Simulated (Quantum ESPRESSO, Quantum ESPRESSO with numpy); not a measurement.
# Strain and the band edges of LaSb (invented, zincblende type), part 3 of 3

Aim: how do the band edges of LaSb (invented, zincblende type) move and split under small strains? The cell was relaxed beforehand at this level; its volume lies 26.3 % under that of the starting entry.

Quantum ESPRESSO 7.5; DFT PBE, scalar-relativistic, plane waves, GBRV ultrasoft pseudopotentials.

So far. Step 10 (Ground state of the strained cell: along z, -1 %): The run ends at a pressure of 0.37 GPa.

## (15) Strained cell: shear along [111], -1 %

bands.in reads:

```
 &control
  verbosity = 'high'
    calculation='bands',
    prefix='x',
    outdir='./tmp',
    pseudo_dir='./pseudo',
 /
 &system
  nbnd = 19
    ibrav=0,
    nat=2,
    ntyp=2,
    ecutwfc=40.0,
    ecutrho=240.0,
    occupations='fixed',
 /
 &electrons
  diago_full_acc = .true.
  diago_thr_init = 1.0d-9
    conv_thr=1.0d-10,
    mixing_beta=0.7,
    electron_maxstep=100,
 /
 ATOMIC_SPECIES
 La    138.9055  La.upf
 Sb    121.7600  Sb.upf
CELL_PARAMETERS angstrom
    -0.072793497    3.603278085    3.603278085
     3.603278085   -0.072793497    3.603278085
     3.603278085    3.603278085   -0.072793497
ATOMIC_POSITIONS crystal
 La    -0.002386480  -0.002386480  -0.002386480
 Sb     0.252386480   0.252386480   0.252386480
K_POINTS crystal
 15
  -0.250000000  0.500000000  0.250000000 1
   0.500000000 -0.250000000  0.250000000 1
  -0.250000000  0.250000000  0.500000000 1
  -0.133500678 -0.469944227  0.336443549 1
  -0.469944227 -0.133500678  0.336443549 1
  -0.133500678  0.336443549 -0.469944227 1
  -0.469944227  0.336443549 -0.133500678 1
   0.336443549 -0.133500678 -0.469944227 1
   0.336443549 -0.469944227 -0.133500678 1
   0.000000000  0.409285202  0.409285202 1
   0.409285202  0.000000000  0.409285202 1
   0.409285202  0.409285202  0.000000000 1
  -0.250000000  0.500000000  0.250000000 1
   0.500000000 -0.250000000  0.250000000 1
  -0.250000000  0.250000000  0.500000000 1
```

On the command line:

```console
OMP_NUM_THREADS=1 mpirun -n 4 pw.x -nk 4 -in bands.in > bands.out
```

Log:

```text
[banner, memory and clock lines left out]
Program PWSCF v.7.5

     Atomic positions and unit cell read from directory:
     ./tmp/x.save/

     Message from routine setup:
     using ibrav=0 with symmetry is DISCOURAGED, use correct ibrav instead

     G-vector sticks info

     bravais-lattice index     =            0
     lattice parameter (alat)  =       9.6307  a.u.
     unit-cell volume          =     650.5537 (a.u.)^3
     number of atoms/cell      =            2
     number of atomic types    =            2
     number of electrons       =        26.00
[...]
7.8476   7.8926   7.9429

          k = 0.6967 0.0035-0.3431 (  2780 PWs)   bands (ev):

[...]
7.8476   7.8926   7.9429

          k =-0.0019 0.4645-0.6534 (  2787 PWs)   bands (ev):

[...]
7.8505   7.8870   7.9470

     [... levels at further points cut ...]
          k = 0.6967 0.0035-0.3431 (  2780 PWs)   bands (ev):

   -27.0830 -21.4160 -21.4150 -21.4098 -21.4003 -21.4000 -10.8083 -10.7469
   -10.7330  -1.6782   4.5334   4.5987   5.5457   6.8512   7.6983   7.7955
     7.8476   7.8926   7.9429

     XML data file, pseudopotentials, collected wavefunctions
```

It took 5.8 s on 4 MPI ranks of Arm Neoverse V1, shared host; peak memory 0.26 GiB; 23 s of CPU time.

From the highest filled level of the list; bands 1 to 13 are filled. Levels at the listed points:

| k1 | k2 | k3 | band 11 (eV) | band 12 (eV) | band 13 (eV) | band 14 (eV) | band 15 (eV) | band 16 (eV) |
| --- | --- | --- | --- | --- | --- | --- | --- | --- |
| -0.25 | 0.5 | 0.25 | -1.012 | -0.947 | 0 | 1.306 | 2.153 | 2.25 |
| 0.5 | -0.25 | 0.25 | -1.012 | -0.947 | 0 | 1.306 | 2.153 | 2.25 |
| -0.25 | 0.25 | 0.5 | -1.012 | -0.947 | 0 | 1.306 | 2.153 | 2.25 |
| -0.1335 | -0.4699 | 0.3364 | -1.357 | -0.5365 | -0.0172 | 1.325 | 2.162 | 2.252 |
| -0.4699 | -0.1335 | 0.3364 | -1.357 | -0.5365 | -0.0172 | 1.325 | 2.162 | 2.252 |
| -0.1335 | 0.3364 | -0.4699 | -1.357 | -0.5365 | -0.0172 | 1.325 | 2.162 | 2.252 |
| -0.4699 | 0.3364 | -0.1335 | -1.357 | -0.5365 | -0.0172 | 1.325 | 2.162 | 2.252 |
| 0.3364 | -0.1335 | -0.4699 | -1.357 | -0.5365 | -0.0172 | 1.325 | 2.162 | 2.252 |
| 0.3364 | -0.4699 | -0.1335 | -1.357 | -0.5365 | -0.0172 | 1.325 | 2.162 | 2.252 |
| 0 | 0.4093 | 0.4093 | -1.66 | -0.1555 | -0.1026 | 1.359 | 2.21 | 2.271 |
| 0.4093 | 0 | 0.4093 | -1.66 | -0.1555 | -0.1026 | 1.359 | 2.21 | 2.271 |
| 0.4093 | 0.4093 | 0 | -1.66 | -0.1555 | -0.1026 | 1.359 | 2.21 | 2.271 |
| -0.25 | 0.5 | 0.25 | -1.012 | -0.947 | 0 | 1.306 | 2.153 | 2.25 |
| 0.5 | -0.25 | 0.25 | -1.012 | -0.947 | 0 | 1.306 | 2.153 | 2.25 |
| -0.25 | 0.25 | 0.5 | -1.012 | -0.947 | 0 | 1.306 | 2.153 | 2.25 |

## (16) Deformation potentials

Levels of different cells share no zero. Differences between bands need none; single edges are taken against the potential at the nuclei and a deep semicore band.

This step: DFT PBE, scalar-relativistic, plane waves, GBRV ultrasoft pseudopotentials (Quantum ESPRESSO with numpy post-processing).

This step gave:

- bulk modulus: 32.8 GPa
- conduction volume potential: 3.415 eV, from the deepest semicore band
- valence volume potential: 2.393 eV, from the deepest semicore band
- C11: 33.6 GPa
- C12: 32.3 GPa
- C44: 3.6 GPa
- Ξu of the Δ valleys: -2.347 eV, Herring-Vogt Xi_u of that conduction valley
- effective acoustic potentials: 3.42 eV, electrons, as the scattering model takes them: the volume part, with a shear part where a uniaxial potential or b and d were obtained; below cubic symmetry the r.m.s. over the strain directions that were run, each counted once
- volume deformation potential of the gap: 1.023 eV, dE_gap/dlnV
- pressure coefficient of the gap: -31.2 meV/GPa

Central differences at +-0.01; hydro per unit volume strain; trig: xy = yz = xz; mean over a degenerate set; potential at the nuclei: smooth potential under a Gaussian of 0.2 Å, mean over atoms; neither reference gives absolute potentials. Deformation, by row:

| strain | band | point | kx (Å⁻¹) | ky (Å⁻¹) | kz (Å⁻¹) | dE/d(strain), from the electrostatic potential at the nuclei (eV) | the same from the deepest semicore band (eV) | lowest branch less the mean (eV) | highest branch less the mean (eV) |
| --- | --- | --- | --- | --- | --- | --- | --- | --- | --- |
| hydro | conduction | W | 0.863 | -0.432 | 0 | 2.439 | 3.415 | - | - |
| hydro | conduction | (0.13,-0.53,-0.34) | 0.863 | -0.282 | 0.052 | 2.394 | 3.37 | - | - |
| hydro | conduction | Γ-X 0.82 | 0.707 | 0 | 0 | 2.338 | 3.314 | - | - |
| hydro | valence | W | 0.863 | -0.432 | 0 | 1.416 | 2.393 | - | - |
| zz | conduction | W | 0.863 | -0.432 | 0 | 2.06 | 3.037 | - | - |
| zz | conduction | W | 0.863 | 0 | -0.432 | 3.187 | 4.165 | - | - |
| zz | conduction | (0.13,-0.53,-0.34) | 0.863 | -0.282 | 0.052 | 2.64 | 3.617 | - | - |
| zz | conduction | (0.13,-0.53,-0.34) | 0.863 | 0.052 | -0.282 | 3.107 | 4.085 | - | - |
| zz | conduction | (0.13,-0.53,-0.34) | -0.282 | 0.052 | 0.863 | 1.425 | 2.402 | - | - |
| zz | conduction | Γ-X 0.82 | 0.707 | 0 | 0 | 3.118 | 4.096 | - | - |
| zz | conduction | Γ-X 0.82 | 0 | 0 | 0.707 | 0.771 | 1.748 | - | - |
| zz | valence | W | 0.863 | -0.432 | 0 | 2.143 | 3.12 | - | - |
| zz | valence | W | 0.863 | 0 | -0.432 | -0.029 | 0.949 | - | - |
| trig | conduction | W | 0.863 | -0.432 | 0 | -0.006 | -0.009 | - | - |
| trig | conduction | (0.13,-0.53,-0.34) | 0.863 | -0.282 | 0.052 | 0.12 | 0.118 | - | - |
| trig | conduction | Γ-X 0.82 | 0.707 | 0 | 0 | -0.033 | -0.036 | - | - |
| trig | valence | W | 0.863 | -0.432 | 0 | -0.01 | -0.013 | - | - |

One per cent more volume, by uniform scaling, moves the gap of 1.31 eV by +10 meV.

## (17) Outcome

```yaml
bulk_modulus: 32.8 GPa
conduction_volume_potential: 3.415 eV, from the deepest semicore band
valence_volume_potential: 2.393 eV, from the deepest semicore band
c11: 33.6 GPa
c12: 32.3 GPa
c44: 3.6 GPa
u_of_the_delta_valleys: -2.347 eV, Herring-Vogt Xi_u of that conduction valley
effective_acoustic_potentials: 3.42 eV, electrons, as the scattering model takes them: the volume part, with a shear part where a uniaxial potential or b and d were obtained; below cubic symmetry the r.m.s. over the strain directions that were run, each counted once
volume_deformation_potential_of_the_gap: 1.023 eV, dE_gap/dlnV
pressure_coefficient_of_the_gap: -31.2 meV/GPa
```

**Reading.** The gap changes by 1.02 eV per unit of uniform volume strain, and by -31 meV per GPa of hydrostatic pressure. Uniform shrinking of the cell narrows the gap. Strain of the matching symmetry splits the higher Γ–X valleys, which are nearly empty at low doping. Differences between bands need no reference. Shifts of a single edge depend on the reference, and neither one used here is absolute. Spin–orbit coupling is left out, which can shift and split bands of the heavier elements. The structure was built on a prototype and is not known to exist; its stability against other structures was not tested.

[Launcher and loader lines and one remark on files are left out of these logs.]

[Logs are printed without paths, hosts, clocks, repeated set-up lines and the standing remarks that a program may print on its own settings, such as how far it seeks lower states.]

[Hosts, paths, dates, database ids (printed as entryN), source tags and the programs' standing remarks are cut or masked in the printed files.]
